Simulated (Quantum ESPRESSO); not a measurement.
# 2H-WSeTe, 1 layer: a series in biaxial strain, part 7 of 8

What law, if any, do the results for 2H-WSeTe, 1 layer follow against biaxial strain?

Quantum ESPRESSO 7.5; plane-wave DFT, PBE, GBRV ultrasoft pseudopotentials.

So far. Step 8 (Bands along a path, -4 %): Along this path the valence top lies at K and the conduction bottom between K and Γ. Step 9 (Relaxing the ions, -3 %): The relaxation lowers the energy by 10 meV an atom.

### Step 12. Relaxation with pw.x, 3 %

Level of this step: plane-wave DFT, PBE, GBRV ultrasoft pseudopotentials (Quantum ESPRESSO 7.5).

File m7.relax.in:

```
&control
  prefix = 'm7.relax'
  outdir = './out'
  pseudo_dir = './pseudo'
  nstep = 40
  forc_conv_thr = 0.0003
  calculation = 'relax'
  tstress = .true.
/
&system
  ibrav = 0
  nat = 3
  ntyp = 3
  ecutwfc = 50
  ecutrho = 250
  occupations = 'smearing'
  smearing = 'fd'
  degauss = 0.002
/
&electrons
  conv_thr = 1e-09
  mixing_beta = 0.4
  electron_maxstep = 120
  mixing_mode = 'plain'
/
&ions
/
ATOMIC_SPECIES
  Te  127.6000  te_pbe_v1.uspp.F.UPF
  W   183.8400  w_pbe_v1.2.uspp.F.UPF
  Se  78.9710  se_pbe_v1.uspp.F.UPF
CELL_PARAMETERS angstrom
  3.54325357957000 0.00000000000000 0.00000000000000
  -1.77162678927000 3.06854761217000 0.00000000000000
  0.00000000000000 0.00000000000000 18.85754675600000
ATOMIC_POSITIONS crystal
  Te  0.333333333300 0.666666666700 0.407024991700
  W   0.000000000000 0.000000000000 0.506884011700
  Se  0.333333333300 0.666666666700 0.592940233700
K_POINTS automatic
  12 12 1 0 0 0
```

On the command line:

```console
$ OMP_NUM_THREADS=1 mpirun -n 4 pw.x -nk 4 -in m7.relax.in > m7.relax.out
```

The program printed:

```text
[banner, memory and clock lines left out]
Program PWSCF v.7.5 starts
[...]
Message from routine setup:
[...]
number of electrons       =        26.00
     number of Kohn-Sham states=           17
     kinetic-energy cutoff     =      50.0000  Ry
     charge density cutoff     =     250.0000  Ry
[...]
number of k points=    19  Fermi-Dirac smearing, width (Ry)=  0.0020
[...]
Dense  grid:    92243 G-vectors     FFT dimensions: (  36,  36, 180)
[...]
negative rho (up, down):  6.282E-02 0.000E+00
     Starting wfcs are   21 randomized atomic wfcs
[...]
negative rho (up, down):  6.454E-02 0.000E+00
[...]
estimated scf accuracy    <       0.10795650 Ry
[...]
negative rho (up, down):  6.490E-02 0.000E+00
[...]
estimated scf accuracy    <       0.25320331 Ry
[...]
negative rho (up, down):  6.639E-02 0.000E+00
[...]
estimated scf accuracy    <       0.01619812 Ry
[...]
negative rho (up, down):  6.713E-02 0.000E+00
[...]
estimated scf accuracy    <       0.00139645 Ry
[...]
negative rho (up, down):  6.746E-02 0.000E+00
[...]
estimated scf accuracy    <       0.00130192 Ry
[...]
negative rho (up, down):  6.751E-02 0.000E+00
[...]
estimated scf accuracy    <       0.00009882 Ry
[...]
negative rho (up, down):  6.747E-02 0.000E+00
[...]
estimated scf accuracy    <       0.00001533 Ry
[...]
negative rho (up, down):  6.741E-02 0.000E+00
[...]
estimated scf accuracy    <       0.00000129 Ry
[...]
negative rho (up, down):  6.738E-02 0.000E+00
[...]
estimated scf accuracy    <       0.00000018 Ry
[...]
negative rho (up, down):  6.737E-02 0.000E+00
[...]
estimated scf accuracy    <       0.00000001 Ry
[...]
negative rho (up, down):  6.736E-02 0.000E+00
[...]
estimated scf accuracy    <          8.6E-09 Ry
[...]
negative rho (up, down):  6.736E-02 0.000E+00
[...]
the Fermi energy is     0.7587 ev
!    total energy              =    -229.29509398 Ry
     estimated scf accuracy    <          2.3E-10 Ry
     smearing contrib. (-TS)   =      -0.00000000 Ry
     internal energy E=F+TS    =    -229.29509398 Ry
[...]
one-electron contribution =    -790.80481302 Ry
     hartree contribution      =     395.76629923 Ry
     xc contribution           =     -85.26485935 Ry
     ewald contribution        =     251.00827915 Ry
     convergence has been achieved in  12 iterations
     negative rho (up, down):  6.736E-02 0.000E+00
[...]
Total force =     0.030835     Total SCF correction =     0.000020
[...]
negative rho (up, down):  6.736E-02 0.000E+00
[...]
negative rho (up, down):  6.739E-02 0.000E+00
[...]
negative rho (up, down):  6.739E-02 0.000E+00
[...]
estimated scf accuracy    <       0.00005652 Ry
[...]
negative rho (up, down):  6.738E-02 0.000E+00
[...]
estimated scf accuracy    <       0.00009468 Ry
[...]
negative rho (up, down):  6.738E-02 0.000E+00
[...]
estimated scf accuracy    <       0.00000808 Ry
[...]
negative rho (up, down):  6.738E-02 0.000E+00
[...]
estimated scf accuracy    <       0.00000798 Ry
[...]
negative rho (up, down):  6.738E-02 0.000E+00
[...]
estimated scf accuracy    <       0.00000034 Ry
[...]
negative rho (up, down):  6.738E-02 0.000E+00
[...]
estimated scf accuracy    <       0.00000004 Ry
[...]
negative rho (up, down):  6.738E-02 0.000E+00
[...]
estimated scf accuracy    <          5.7E-09 Ry
[...]
negative rho (up, down):  6.738E-02 0.000E+00
[...]
the Fermi energy is     0.7422 ev
!    total energy              =    -229.29591119 Ry
     estimated scf accuracy    <          2.3E-10 Ry
     smearing contrib. (-TS)   =      -0.00000000 Ry
     internal energy E=F+TS    =    -229.29591119 Ry
[...]
one-electron contribution =    -793.15229942 Ry
     hartree contribution      =     396.93401709 Ry
     xc contribution           =     -85.28120473 Ry
     ewald contribution        =     252.20357588 Ry
     convergence has been achieved in   8 iterations
     negative rho (up, down):  6.738E-02 0.000E+00
[...]
Total force =     0.022119     Total SCF correction =     0.000057
[...]
negative rho (up, down):  6.738E-02 0.000E+00
[...]
negative rho (up, down):  6.740E-02 0.000E+00
[...]
negative rho (up, down):  6.740E-02 0.000E+00
[...]
estimated scf accuracy    <       0.00007075 Ry
[...]
negative rho (up, down):  6.739E-02 0.000E+00
[...]
estimated scf accuracy    <       0.00011917 Ry
[...]
negative rho (up, down):  6.739E-02 0.000E+00
[...]
estimated scf accuracy    <       0.00000873 Ry
[...]
negative rho (up, down):  6.739E-02 0.000E+00
[...]
estimated scf accuracy    <       0.00001019 Ry
[...]
negative rho (up, down):  6.739E-02 0.000E+00
[...]
estimated scf accuracy    <       0.00000043 Ry
[...]
negative rho (up, down):  6.739E-02 0.000E+00
[...]
estimated scf accuracy    <       0.00000006 Ry
[...]
negative rho (up, down):  6.739E-02 0.000E+00
[...]
estimated scf accuracy    <          6.2E-09 Ry
[...]
negative rho (up, down):  6.739E-02 0.000E+00
[...]
estimated scf accuracy    <          2.5E-10 Ry
[...]
negative rho (up, down):  6.739E-02 0.000E+00
[...]
the Fermi energy is     0.7178 ev
!    total energy              =    -229.29649690 Ry
     estimated scf accuracy    <          5.4E-11 Ry
     smearing contrib. (-TS)   =      -0.00000000 Ry
     internal energy E=F+TS    =    -229.29649690 Ry
[...]
one-electron contribution =    -795.75301892 Ry
     hartree contribution      =     398.22723456 Ry
     xc contribution           =     -85.29953561 Ry
     ewald contribution        =     253.52882306 Ry
     convergence has been achieved in   9 iterations
     negative rho (up, down):  6.739E-02 0.000E+00
[...]
Total force =     0.012137     Total SCF correction =     0.000015
[...]
negative rho (up, down):  6.739E-02 0.000E+00
[...]
negative rho (up, down):  6.740E-02 0.000E+00
[...]
negative rho (up, down):  6.740E-02 0.000E+00
[...]
estimated scf accuracy    <       0.00009752 Ry
[...]
negative rho (up, down):  6.739E-02 0.000E+00
[...]
estimated scf accuracy    <       0.00013520 Ry
[...]
negative rho (up, down):  6.739E-02 0.000E+00
[...]
estimated scf accuracy    <       0.00001611 Ry
[...]
negative rho (up, down):  6.739E-02 0.000E+00
[...]
estimated scf accuracy    <       0.00001129 Ry
[...]
negative rho (up, down):  6.739E-02 0.000E+00
[...]
estimated scf accuracy    <       0.00000062 Ry
[...]
negative rho (up, down):  6.739E-02 0.000E+00
[...]
estimated scf accuracy    <       0.00000007 Ry
[...]
negative rho (up, down):  6.739E-02 0.000E+00
[...]
estimated scf accuracy    <       0.00000002 Ry
[...]
negative rho (up, down):  6.739E-02 0.000E+00
[...]
estimated scf accuracy    <          4.5E-10 Ry
[...]
negative rho (up, down):  6.739E-02 0.000E+00
[...]
estimated scf accuracy    <          9.3E-11 Ry
[...]
negative rho (up, down):  6.739E-02 0.000E+00
[...]
the Fermi energy is     0.7026 ev
!    total energy              =    -229.29674068 Ry
     estimated scf accuracy    <          3.4E-11 Ry
     smearing contrib. (-TS)   =      -0.00000000 Ry
     internal energy E=F+TS    =    -229.29674068 Ry
[...]
one-electron contribution =    -798.91734181 Ry
     hartree contribution      =     399.80047737 Ry
     xc contribution           =     -85.32218995 Ry
     ewald contribution        =     255.14231371 Ry
     convergence has been achieved in  10 iterations
     negative rho (up, down):  6.739E-02 0.000E+00
[...]
Total force =     0.000562     Total SCF correction =     0.000025
[...]
negative rho (up, down):  6.739E-02 0.000E+00
[...]
negative rho (up, down):  6.739E-02 0.000E+00
[...]
negative rho (up, down):  6.739E-02 0.000E+00
[...]
estimated scf accuracy    <       0.00000018 Ry
[...]
negative rho (up, down):  6.739E-02 0.000E+00
[...]
estimated scf accuracy    <       0.00000028 Ry
[...]
negative rho (up, down):  6.739E-02 0.000E+00
[...]
estimated scf accuracy    <          9.0E-09 Ry
[...]
negative rho (up, down):  6.739E-02 0.000E+00
[...]
estimated scf accuracy    <          2.1E-09 Ry
[...]
negative rho (up, down):  6.739E-02 0.000E+00
[...]
estimated scf accuracy    <          3.2E-09 Ry
[...]
negative rho (up, down):  6.739E-02 0.000E+00
[...]
estimated scf accuracy    <          6.0E-11 Ry
[...]
negative rho (up, down):  6.739E-02 0.000E+00
[...]
the Fermi energy is     0.7014 ev
!    total energy              =    -229.29674111 Ry
     estimated scf accuracy    <          1.4E-11 Ry
     smearing contrib. (-TS)   =      -0.00000000 Ry
     internal energy E=F+TS    =    -229.29674111 Ry
[...]
one-electron contribution =    -798.79779922 Ry
     hartree contribution      =     399.74102300 Ry
     xc contribution           =     -85.32132939 Ry
     ewald contribution        =     255.08136450 Ry
     convergence has been achieved in   7 iterations
     negative rho (up, down):  6.739E-02 0.000E+00
[...]
Total force =     0.000086     Total SCF correction =     0.000029
[...]
negative rho (up, down):  6.739E-02 0.000E+00
[...]
```

The job ended after 83 s (4 MPI ranks of Arm Neoverse V2, shared host; peak memory 0.98 GiB; 5.5 min of CPU time).

Step by step:

| step | energy less that of the first step (eV) | largest force (eV/Å) |
| --- | --- | --- |
| 1 | 0.0000 | 0.5817 |
| 2 | -0.0111 | 0.4146 |
| 3 | -0.0191 | 0.2251 |
| 4 | -0.0224 | 0.0118 |
| 5 | -0.0224 | 0.0018 |

The atoms that moved most (Å):

| atom | dx | dy | dz | length |
| --- | --- | --- | --- | --- |
| Te1 | 0.000 | 0.000 | 0.040 | 0.040 |
| Se3 | 0.000 | 0.000 | -0.038 | 0.038 |

Final coordinates:

```
Te W Se
1.0
     3.54325    0.00000    0.00000
    -1.77163    3.06855    0.00000
     0.00000    0.00000   18.85755
Te W Se
1 1 1
Direct
  0.33333 0.66667 0.40917
  0.00000 0.00000 0.50676
  0.33333 0.66667 0.59093
```

The relaxation lowers the energy by 7 meV an atom.

This step gave:

| Quantity | Value |
| --- | --- |
| free energy | -3119.7411 eV |
| Fermi energy | 0.7014 eV |

### Step 13. SCF with pw.x, 3 %

File m7.scf.in:

```
&control
  prefix = 'm7.scf'
  outdir = './out'
  pseudo_dir = './pseudo'
  calculation = 'scf'
  tprnfor = .true.
  tefield = .true.
  dipfield = .true.
/
&system
  ibrav = 0
  nat = 3
  ntyp = 3
  ecutwfc = 40
  ecutrho = 200
  occupations = 'smearing'
  smearing = 'fd'
  degauss = 0.002
  edir = 3
  emaxpos = 0.97
  eopreg = 0.04
  eamp = 0.0
  nbnd = 17
/
&electrons
  conv_thr = 1e-09
  mixing_beta = 0.4
  electron_maxstep = 120
  mixing_mode = 'plain'
/
ATOMIC_SPECIES
  Te  127.6000  te_pbe_v1.uspp.F.UPF
  W   183.8400  w_pbe_v1.2.uspp.F.UPF
  Se  78.9710  se_pbe_v1.uspp.F.UPF
CELL_PARAMETERS angstrom
  3.54325357957000 0.00000000000000 0.00000000000000
  -1.77162678927000 3.06854761217000 0.00000000000000
  0.00000000000000 0.00000000000000 18.85754675600000
ATOMIC_POSITIONS crystal
  Te  0.333333333300 0.666666666700 0.409166518900
  W   0.000000000000 0.000000000000 0.506757666600
  Se  0.333333333300 0.666666666700 0.590925051600
K_POINTS automatic
  12 12 1 0 0 0
```

On the command line:

```console
$ OMP_NUM_THREADS=1 mpirun -n 4 pw.x -nk 4 -in m7.scf.in > m7.scf.out
```

The program printed:

```text
[banner, memory and clock lines left out]
Program PWSCF v.7.5 starts
[...]
number of electrons       =        26.00
     number of Kohn-Sham states=           17
     kinetic-energy cutoff     =      40.0000  Ry
     charge density cutoff     =     200.0000  Ry
[...]
number of k points=    74  Fermi-Dirac smearing, width (Ry)=  0.0020
[...]
Dense  grid:    65933 G-vectors     FFT dimensions: (  32,  32, 162)
[...]
negative rho (up, down):  6.567E-02 0.000E+00
[...]
Starting wfcs are   21 randomized atomic wfcs
[...]
negative rho (up, down):  6.674E-02 0.000E+00
[...]
estimated scf accuracy    <       0.11690805 Ry
[...]
negative rho (up, down):  6.690E-02 0.000E+00
[...]
estimated scf accuracy    <       0.57980901 Ry
[...]
negative rho (up, down):  6.777E-02 0.000E+00
[...]
estimated scf accuracy    <       0.02003316 Ry
[...]
negative rho (up, down):  6.819E-02 0.000E+00
[...]
estimated scf accuracy    <       0.00719604 Ry
[...]
negative rho (up, down):  6.866E-02 0.000E+00
[...]
estimated scf accuracy    <       0.00067370 Ry
[...]
negative rho (up, down):  6.874E-02 0.000E+00
[...]
estimated scf accuracy    <       0.00009661 Ry
[...]
negative rho (up, down):  6.869E-02 0.000E+00
[...]
estimated scf accuracy    <       0.00000728 Ry
[...]
negative rho (up, down):  6.867E-02 0.000E+00
[...]
estimated scf accuracy    <       0.00000237 Ry
[...]
negative rho (up, down):  6.864E-02 0.000E+00
[...]
estimated scf accuracy    <       0.00000004 Ry
[...]
negative rho (up, down):  6.863E-02 0.000E+00
[...]
estimated scf accuracy    <       0.00000005 Ry
[...]
negative rho (up, down):  6.863E-02 0.000E+00
[...]
Total length         34.2102 bohr
[...]
estimated scf accuracy    <          2.4E-09 Ry
[...]
negative rho (up, down):  6.863E-02 0.000E+00
[...]
Computed dipole along edir(3) :
        Dipole               -0.0782 Ry au,         -0.1988 Debye
        Dipole field         -0.0007 Ry au,
        Potential amp.        0.0486 Ry
        Total length         34.2102 bohr
[...]
the Fermi energy is     0.7070 ev
!    total energy              =    -229.29146181 Ry
     estimated scf accuracy    <          2.6E-10 Ry
     smearing contrib. (-TS)   =      -0.00000000 Ry
     internal energy E=F+TS    =    -229.29146181 Ry
[...]
one-electron contribution =    -798.76740427 Ry
     hartree contribution      =     399.71657228 Ry
     xc contribution           =     -85.32204980 Ry
     ewald contribution        =     255.08136445 Ry
     electric field correction =       0.00005554 Ry
     convergence has been achieved in  12 iterations
     negative rho (up, down):  6.863E-02 0.000E+00
[...]
Total force =     0.000083     Total SCF correction =     0.000075
[...]
```

Run time: 42 s. Hardware: 4 MPI ranks; peak memory 0.88 GiB.

Numbers from this step:

| Property | Result |
| --- | --- |
| free energy | -3119.6693 eV |
| Fermi energy | 0.707 eV |
| dipole along the normal | -0.04139 e·Å |
| valence top, on the run's zero | 0.2355 eV |
| conduction bottom, on the run's zero | 1.177 eV |
| gap by band count | 0.9416 eV |

### Step 14. SCF with pw.x, 3 %

Level of this step: plane-wave DFT, PBE, PseudoDojo fully relativistic norm-conserving pseudopotentials (Quantum ESPRESSO 7.5).

File m7.soc.in:

```
&control
  prefix = 'm7.soc'
  outdir = './out'
  pseudo_dir = './pseudo'
  calculation = 'scf'
  tprnfor = .true.
/
&system
  ibrav = 0
  nat = 3
  ntyp = 3
  ecutwfc = 78
  ecutrho = 312
  occupations = 'smearing'
  smearing = 'fd'
  degauss = 0.002
  noncolin = .true.
  lspinorb = .true.
  nbnd = 52
/
&electrons
  conv_thr = 1e-07
  mixing_beta = 0.4
  electron_maxstep = 120
  mixing_mode = 'plain'
/
ATOMIC_SPECIES
  Te  127.6000  Te.dojo-fr-pbe-0.4-standard.upf
  W   183.8400  W.dojo-fr-pbe-0.4-standard.upf
  Se  78.9710  Se.dojo-fr-pbe-0.4-standard.upf
CELL_PARAMETERS angstrom
  3.54325357957000 0.00000000000000 0.00000000000000
  -1.77162678927000 3.06854761217000 0.00000000000000
  0.00000000000000 0.00000000000000 18.85754675600000
ATOMIC_POSITIONS crystal
  Te  0.333333333300 0.666666666700 0.409166518900
  W   0.000000000000 0.000000000000 0.506757666600
  Se  0.333333333300 0.666666666700 0.590925051600
K_POINTS automatic
  6 6 1 0 0 0
```

On the command line:

```console
$ OMP_NUM_THREADS=1 mpirun -n 4 pw.x -nk 2 -in m7.soc.in > m7.soc.out
```

The program printed:

```text
[banner, memory and clock lines left out]
Program PWSCF v.7.5 starts
[...]
Message from routine setup:
[...]
number of electrons       =        46.00
     number of Kohn-Sham states=           52
     kinetic-energy cutoff     =      78.0000  Ry
     charge density cutoff     =     312.0000  Ry
[...]
number of k points=     7  Fermi-Dirac smearing, width (Ry)=  0.0020
[...]
Dense  grid:   128583 G-vectors     FFT dimensions: (  40,  40, 216)
[...]
negative rho (up, down):  3.954E-05 0.000E+00
     Starting wfcs are   56 randomized atomic wfcs
[...]
negative rho (up, down):  2.137E-05 0.000E+00
[...]
estimated scf accuracy    <       0.09900426 Ry
[...]
negative rho (up, down):  1.724E-05 0.000E+00
[...]
estimated scf accuracy    <       0.21519323 Ry
[...]
negative rho (up, down):  6.181E-06 0.000E+00
[...]
estimated scf accuracy    <       0.00975182 Ry
[...]
negative rho (up, down):  3.016E-06 0.000E+00
[...]
estimated scf accuracy    <       0.00329288 Ry
[...]
negative rho (up, down):  6.672E-07 0.000E+00
[...]
estimated scf accuracy    <       0.00085462 Ry
[...]
negative rho (up, down):  6.329E-08 0.000E+00
[...]
estimated scf accuracy    <       0.00010940 Ry
[...]
estimated scf accuracy    <       0.00000767 Ry
[...]
estimated scf accuracy    <       0.00000125 Ry
[...]
the Fermi energy is     1.5861 ev
!    total energy              =    -604.10037347 Ry
     estimated scf accuracy    <       0.00000007 Ry
     smearing contrib. (-TS)   =      -0.00000000 Ry
     internal energy E=F+TS    =    -604.10037347 Ry
[...]
one-electron contribution =   -2363.43638725 Ry
     hartree contribution      =    1178.76976938 Ry
     xc contribution           =    -130.80976533 Ry
     ewald contribution        =     711.37600973 Ry
     convergence has been achieved in   9 iterations
[...]
Total force =     0.001250     Total SCF correction =     0.001687
[...]
```

Wall time 63 s (4 MPI ranks); peak memory 1 GiB.

Numbers from this step:

| Quantity | Value |
| --- | --- |
| free energy | -8219.2043 eV |
| Fermi energy | 1.586 eV |
| valence top, on the run's zero | 1.214 eV |
| conduction bottom, on the run's zero | 1.966 eV |
| gap by band count | 0.7516 eV |

[end of part 7 of 8]

[Logs are printed without paths, hosts, clocks, repeated set-up lines and the standing remarks that a program may print on its own settings, such as how far it seeks lower states.]

[Hosts, paths, dates, database ids (printed as entryN), source tags and the programs' standing remarks are cut or masked in the printed files.]

[Maps of the electrostatic potential energy from the unnamed code leave out the sawtooth potential of an applied field or a dipole correction, so their vacuum need not be flat; planar profiles and work functions include it.]
